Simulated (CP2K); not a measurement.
# Core excitations of methylthiopyrazine, part 2 of 2

Wanted: line positions and strengths at the S L₂,₃ edge of methylthiopyrazine.

CP2K 2026.2; core excitations of methylthiopyrazine by linear-response TDDFT with core-valence separation.

So far. Step 2 (Relaxing the start structure): The optimisation converged. Bond lengths (Å): C1–S2 1.807, S2–C3 1.760, C3–C4 1.416, C3–N8 1.340, C4–N5 1.332, N5–C6 1.350, C6–C7 1.392, C7–N8 1.347, C–H 1.091 to 1.097. Step 4 (GW2X correction, S L₂,₃ edge): The lowest line over the strength cut lies at 166.96 eV, against 163.94 eV (PBEh(45%), aug-cc-pVDZ).

## 5. Another functional, S L₂,₃ edge

Level of this step: core excitations by linear-response TDDFT with core-valence separation, all-electron GAPW, PBE, spin-orbit coupling (CP2K).

Changed: functional from PBEh(45%) to PBE.

run.inp

```
&GLOBAL
  PROJECT mol
  RUN_TYPE ENERGY
  PRINT_LEVEL LOW
  PREFERRED_DIAG_LIBRARY SCALAPACK
&END GLOBAL
&FORCE_EVAL
  &DFT
    BASIS_SET_FILE_NAME EMSL_BASIS_SETS
    POTENTIAL_FILE_NAME POTENTIAL
    AUTO_BASIS RI_XAS MEDIUM
    CHARGE 0
    &MGRID
      CUTOFF 300
      REL_CUTOFF 50
      NGRIDS 5
    &END MGRID
    &QS
      METHOD GAPW
    &END QS
    &POISSON
      PERIODIC NONE
      PSOLVER WAVELET
    &END POISSON
    &SCF
      SCF_GUESS ATOMIC
      EPS_SCF 1.0E-07
      MAX_SCF 60
    &END SCF
    &RELATIVISTIC
      METHOD ZORA
      ZORA_TYPE MP
      TRANSFORMATION ATOM
    &END RELATIVISTIC
    &XC
      &XC_FUNCTIONAL
        &PBE
        &END PBE
      &END XC_FUNCTIONAL
    &END XC
    &XAS_TDP
      &DONOR_STATES
        DEFINE_EXCITED BY_INDEX
        ATOM_LIST 2
        STATE_TYPES 2p
        N_SEARCH 12
        LOCALIZE
      &END DONOR_STATES
      TAMM_DANCOFF T
      N_EXCITED 16
      EXCITATIONS RCS_SINGLET
      EXCITATIONS RCS_TRIPLET
      SOC
      GRID S 150 200
      &KERNEL
        RI_REGION 3
        &XC_FUNCTIONAL
          &PBE
          &END PBE
        &END XC_FUNCTIONAL
      &END KERNEL
    &END XAS_TDP
    &LOCALIZE
    &END LOCALIZE
  &END DFT
  &SUBSYS
    &CELL
      ABC 16 16 16
      PERIODIC NONE
    &END CELL
    &TOPOLOGY
      &CENTER_COORDINATES
      &END CENTER_COORDINATES
    &END TOPOLOGY
    &COORD
      C    -2.678328    0.346822   -0.103912
      S    -1.735872   -1.192406   -0.200578
      C    -0.090441   -0.582640   -0.061623
      C     0.977790   -1.511022   -0.109804
      N     2.250252   -1.130164   -0.005011
      C     2.469027    0.193530    0.149101
      C     1.418976    1.106235    0.191907
      N     0.129609    0.730633    0.088382
      H    -3.732332    0.056061   -0.187863
      H    -2.499947    0.851632    0.851751
      H    -2.405154    1.017493   -0.925986
      H     0.783825   -2.579388   -0.237290
      H     3.507362    0.517447    0.236769
      H     1.605233    2.175766    0.314157
    &END COORD
    &KIND C
      BASIS_SET aug-cc-pVDZ
      POTENTIAL ALL
    &END KIND
    &KIND S
      BASIS_SET aug-cc-pVDZ
      POTENTIAL ALL
    &END KIND
    &KIND N
      BASIS_SET aug-cc-pVDZ
      POTENTIAL ALL
    &END KIND
    &KIND H
      BASIS_SET aug-cc-pVDZ
      POTENTIAL ALL
    &END KIND
  &END SUBSYS
&END FORCE_EVAL
```

Launch:

```bash
> OMP_NUM_THREADS=2 cp2k.psmp -i run.inp -o run.out
```

Numbers of over 12 decimals in the logs are rounded to 6 here.

The log of the run:

```text
 [... SCF ...]
 Total energy:                                              -703.045783
 [...]
  # Start of calculations for donor state of type 2p for atom   2 of kind S
    The following localized MO(s) have been associated with the donor state(s)
    based on the overlap with the components of a minimal STO basis:
                                             Spin   MO index     overlap(sum)
                                                1         10          1.34002
[...]
1        12      1.000
    Calculations done:
    First singlet XAS excitation energy (eV):                153.636663
    First triplet XAS excitation energy (eV):                153.598633
    First SOC XAS excitation energy (eV):                    153.280913
  !===========================================================================!
  !     End of TDDFPT driven X-rays absorption spectroscopy calculations      !
  !===========================================================================!
 ENERGY| Total FORCE_EVAL ( QS ) energy [hartree]           -703.045783
```

It took 1.7 min on 2 threads of Arm Neoverse V2, shared host; peak memory 2.1 GiB; 2.5 min of CPU time.

The lowest line over the strength cut lies at 155.16 eV, against 163.94 eV (PBEh(45%), aug-cc-pVDZ).

## 6. Another basis, S L₂,₃ edge

Changed: basis from aug-cc-pVDZ to pc-2.

run.inp

```
&GLOBAL
  PROJECT mol
  RUN_TYPE ENERGY
  PRINT_LEVEL LOW
  PREFERRED_DIAG_LIBRARY SCALAPACK
&END GLOBAL
&FORCE_EVAL
  &DFT
    BASIS_SET_FILE_NAME EMSL_BASIS_SETS
    POTENTIAL_FILE_NAME POTENTIAL
    AUTO_BASIS RI_XAS MEDIUM
    CHARGE 0
    &MGRID
      CUTOFF 300
      REL_CUTOFF 50
      NGRIDS 5
    &END MGRID
    &QS
      METHOD GAPW
    &END QS
    &POISSON
      PERIODIC NONE
      PSOLVER WAVELET
    &END POISSON
    &SCF
      SCF_GUESS ATOMIC
      EPS_SCF 1.0E-07
      MAX_SCF 60
    &END SCF
    &RELATIVISTIC
      METHOD ZORA
      ZORA_TYPE MP
      TRANSFORMATION ATOM
    &END RELATIVISTIC
    &XC
      &XC_FUNCTIONAL
        &HYB_GGA_XC_PBEH
          _BETA 0.45
        &END HYB_GGA_XC_PBEH
      &END XC_FUNCTIONAL
      &HF
        FRACTION 0.45
        &MEMORY
          MAX_MEMORY 4800
        &END MEMORY
      &END HF
    &END XC
    &XAS_TDP
      &DONOR_STATES
        DEFINE_EXCITED BY_INDEX
        ATOM_LIST 2
        STATE_TYPES 2p
        N_SEARCH 12
        LOCALIZE
      &END DONOR_STATES
      TAMM_DANCOFF T
      N_EXCITED 16
      EXCITATIONS RCS_SINGLET
      EXCITATIONS RCS_TRIPLET
      SOC
      GRID S 150 200
      &KERNEL
        RI_REGION 3
        &XC_FUNCTIONAL
          &HYB_GGA_XC_PBEH
            _BETA 0.45
          &END HYB_GGA_XC_PBEH
        &END XC_FUNCTIONAL
        &EXACT_EXCHANGE
          FRACTION 0.45
        &END EXACT_EXCHANGE
      &END KERNEL
    &END XAS_TDP
    &LOCALIZE
    &END LOCALIZE
  &END DFT
  &SUBSYS
    &CELL
      ABC 16 16 16
      PERIODIC NONE
    &END CELL
    &TOPOLOGY
      &CENTER_COORDINATES
      &END CENTER_COORDINATES
    &END TOPOLOGY
    &COORD
      C    -2.678328    0.346822   -0.103912
      S    -1.735872   -1.192406   -0.200578
      C    -0.090441   -0.582640   -0.061623
      C     0.977790   -1.511022   -0.109804
      N     2.250252   -1.130164   -0.005011
      C     2.469027    0.193530    0.149101
      C     1.418976    1.106235    0.191907
      N     0.129609    0.730633    0.088382
      H    -3.732332    0.056061   -0.187863
      H    -2.499947    0.851632    0.851751
      H    -2.405154    1.017493   -0.925986
      H     0.783825   -2.579388   -0.237290
      H     3.507362    0.517447    0.236769
      H     1.605233    2.175766    0.314157
    &END COORD
    &KIND C
      BASIS_SET pc-2
      POTENTIAL ALL
    &END KIND
    &KIND S
      BASIS_SET pc-2
      POTENTIAL ALL
    &END KIND
    &KIND N
      BASIS_SET pc-2
      POTENTIAL ALL
    &END KIND
    &KIND H
      BASIS_SET pc-2
      POTENTIAL ALL
    &END KIND
  &END SUBSYS
&END FORCE_EVAL
```

The log of the run:

```text
 [... SCF ...]
 Total energy:                                              -703.213646
 [...]
  # Start of calculations for donor state of type 2p for atom   2 of kind S
    The following localized MO(s) have been associated with the donor state(s)
    based on the overlap with the components of a minimal STO basis:
                                             Spin   MO index     overlap(sum)
                                                1         10          1.31290
[...]
1        12      1.000
    Calculations done:
    First singlet XAS excitation energy (eV):                163.566605
    First triplet XAS excitation energy (eV):                163.289826
    First SOC XAS excitation energy (eV):                    162.941579
  !===========================================================================!
  !     End of TDDFPT driven X-rays absorption spectroscopy calculations      !
  !===========================================================================!
 ENERGY| Total FORCE_EVAL ( QS ) energy [hartree]           -703.213646
```

Elapsed: 3.4 min, on 2 threads; peak memory 6 GiB.

The lowest line over the strength cut lies at 163.16 eV, against 163.94 eV (PBEh(45%), aug-cc-pVDZ).

```csv
atom,energy (eV),states,"strength, one atom"
S2 (bonded to 2 C),163.16,1,0.0045
,163.40,1,0.0034
,163.89,1,0.0007
,163.96,2,0.0011
```

## 7. A changed run, S L₂,₃ edge

In this try the input is made faulty on purpose, to show what that does.

run.inp

```
&GLOBAL
  PROJECT mol
  RUN_TYPE ENERGY
  PRINT_LEVEL LOW
  PREFERRED_DIAG_LIBRARY SCALAPACK
&END GLOBAL
&FORCE_EVAL
  &DFT
    BASIS_SET_FILE_NAME EMSL_BASIS_SETS
    POTENTIAL_FILE_NAME POTENTIAL
    AUTO_BASIS RI_XAS MEDIUM
    CHARGE 0
    &MGRID
      CUTOFF 300
      REL_CUTOFF 50
      NGRIDS 5
    &END MGRID
    &QS
      METHOD GAPW
    &END QS
    &POISSON
      PERIODIC NONE
      PSOLVER WAVELET
    &END POISSON
    &SCF
      SCF_GUESS ATOMIC
      EPS_SCF 1.0E-07
      MAX_SCF 3
    &END SCF
    &RELATIVISTIC
      METHOD ZORA
      ZORA_TYPE MP
      TRANSFORMATION ATOM
    &END RELATIVISTIC
    &XC
      &XC_FUNCTIONAL
        &HYB_GGA_XC_PBEH
          _BETA 0.45
        &END HYB_GGA_XC_PBEH
      &END XC_FUNCTIONAL
      &HF
        FRACTION 0.45
        &MEMORY
          MAX_MEMORY 4800
        &END MEMORY
      &END HF
    &END XC
    &XAS_TDP
      &DONOR_STATES
        DEFINE_EXCITED BY_INDEX
        ATOM_LIST 2
        STATE_TYPES 2p
        N_SEARCH 12
        LOCALIZE
      &END DONOR_STATES
      TAMM_DANCOFF T
      N_EXCITED 16
      EXCITATIONS RCS_SINGLET
      EXCITATIONS RCS_TRIPLET
      SOC
      GRID S 150 200
      &KERNEL
        RI_REGION 3
        &XC_FUNCTIONAL
          &HYB_GGA_XC_PBEH
            _BETA 0.45
          &END HYB_GGA_XC_PBEH
        &END XC_FUNCTIONAL
        &EXACT_EXCHANGE
          FRACTION 0.45
        &END EXACT_EXCHANGE
      &END KERNEL
    &END XAS_TDP
    &LOCALIZE
    &END LOCALIZE
  &END DFT
  &SUBSYS
    &CELL
      ABC 16 16 16
      PERIODIC NONE
    &END CELL
    &TOPOLOGY
      &CENTER_COORDINATES
      &END CENTER_COORDINATES
    &END TOPOLOGY
    &COORD
      C    -2.678328    0.346822   -0.103912
      S    -1.735872   -1.192406   -0.200578
      C    -0.090441   -0.582640   -0.061623
      C     0.977790   -1.511022   -0.109804
      N     2.250252   -1.130164   -0.005011
      C     2.469027    0.193530    0.149101
      C     1.418976    1.106235    0.191907
      N     0.129609    0.730633    0.088382
      H    -3.732332    0.056061   -0.187863
      H    -2.499947    0.851632    0.851751
      H    -2.405154    1.017493   -0.925986
      H     0.783825   -2.579388   -0.237290
      H     3.507362    0.517447    0.236769
      H     1.605233    2.175766    0.314157
    &END COORD
    &KIND C
      BASIS_SET aug-cc-pVDZ
      POTENTIAL ALL
    &END KIND
    &KIND S
      BASIS_SET aug-cc-pVDZ
      POTENTIAL ALL
    &END KIND
    &KIND N
      BASIS_SET aug-cc-pVDZ
      POTENTIAL ALL
    &END KIND
    &KIND H
      BASIS_SET aug-cc-pVDZ
      POTENTIAL ALL
    &END KIND
  &END SUBSYS
&END FORCE_EVAL
```

The log of the run:

```text
[banner, memory and clock lines left out]
 [... set-up lines ...]
 [... banner ...]
 TOTAL NUMBERS AND MAXIMUM NUMBERS
  Total number of            - Atomic kinds:                                   4
                             - Atoms:                                         14
                             - Shell sets:                                    94
                             - Shells:                                       104
                             - Primitive Cartesian functions:                185
                             - Cartesian basis functions:                    258
                             - Spherical basis functions:                    242
  Maximum angular momentum of the orbital basis functions:                     2
 SCF PARAMETERS         Density guess:                                    ATOMIC
                        max_scf:                                               3
                        max_scf_history:                                       0
                        max_diis:                                              4
                        eps_scf:                                        1.00E-07
                        eps_scf_history:                                0.00E+00
                        eps_diis:                                       1.00E-01
                        eps_eigval:                                     1.00E-05
                        level_shift [a.u.]:                             0.000000
                        Mixing method:                           DIRECT_P_MIXING
                        No outer SCF
 Extrapolation method: initial_guess
 Number of electrons:                                                         66
 Number of occupied orbitals:                                                 33
 Number of molecular orbitals:                                                33
 Number of orbital functions:                                                242
 Number of independent orbital functions:                                    242
 SCF WAVEFUNCTION OPTIMIZATION
  Step     Update method      Time    Convergence         Total energy    Change
     1 P_Mix/Diag. 0.40E+00   31.0     1.23897658      -705.5072631767 -7.06E+02
     2 P_Mix/Diag. 0.40E+00    6.4     0.77312833      -704.2769215084  1.23E+00
     3 P_Mix/Diag. 0.40E+00    6.2     0.48422648      -703.7160690882  5.61E-01
  Leaving inner SCF loop after reaching     3 steps.
  Electronic density on regular grids:        -46.0769550286       19.9230449714
  Core density on regular grids:               66.0000000000       -0.0000000000
  Hard and soft densities (Lebedev):         -306.1311252055     -286.2080802948
  Total Rho_soft + Rho1_hard - Rho1_soft      -65.9999999393
  Total charge density (r-space):               0.0000000607
  Total Rho_soft + Rho0_soft (g-space):         0.0000001586
  Overlap energy of the core charge distribution:               8.34702e-06
  Self energy of the core charge distribution:               -421.569222
  Core Hamiltonian energy:                                   -280.204804
  Hartree energy:                                             142.188285
  Exchange-correlation energy:                                -12.568655
  Hartree-Fock Exchange energy:                               -29.650251
  GAPW| Exc from hard and soft atomic rho1:                   -25.872880
  GAPW| local Eh = 1 center integrals:                        -76.038549
  Total energy:                                              -703.716069
 *******************************************************************************
 *   ___                                                                       *
 *  /   \                                                                      *
 * [ABORT]                                                                     *
 *  \___/     SCF run NOT converged. To continue the calculation regardless,   *
 *    |             please set the keyword IGNORE_CONVERGENCE_FAILURE.         *
 *  O/|                                                                        *
 * /| |                                                                        *
 * / \                                                            qs_scf.F:702 *
 *******************************************************************************
```

Elapsed: 47 s, on 2 threads; peak memory 3.7 GiB.

No converged result was reached; the numbers in the log don't describe the system.

The fault put into the input: the SCF is cut at three steps.

## 8. The S L₂,₃ edge level by level

```csv
level,exact exchange (%),S2 (eV)
PBE,0,156.4
PBEh(45%),45,164.0
PBEh(45%) + GW2X,45,167.1
```

First maxima of the broadened partial spectra.

## 9. Outcome

| Property | Result |
| --- | --- |
| S L₂,₃ edge, leading lines, PBEh(45%) + GW2X | S2 168.53 eV |

In words: Lines are vertical, at one geometry, with no vibrational structure. GW2X ionisation energies and lines can be off by 1 to 2 eV either way, and a good line position may hide errors that cancel. Rydberg lines, and the discretised continuum above threshold, depend on the basis and the box.

[Banner, clock and machine lines of the logs are left out without a mark of their own.]

[Logs are printed without paths, hosts, clocks, repeated set-up lines and the standing remarks that a program may print on its own settings, such as how far it seeks lower states.]

[Hosts, paths, dates, database ids (printed as entryN), source tags and the programs' standing remarks are cut or masked in the printed files.]
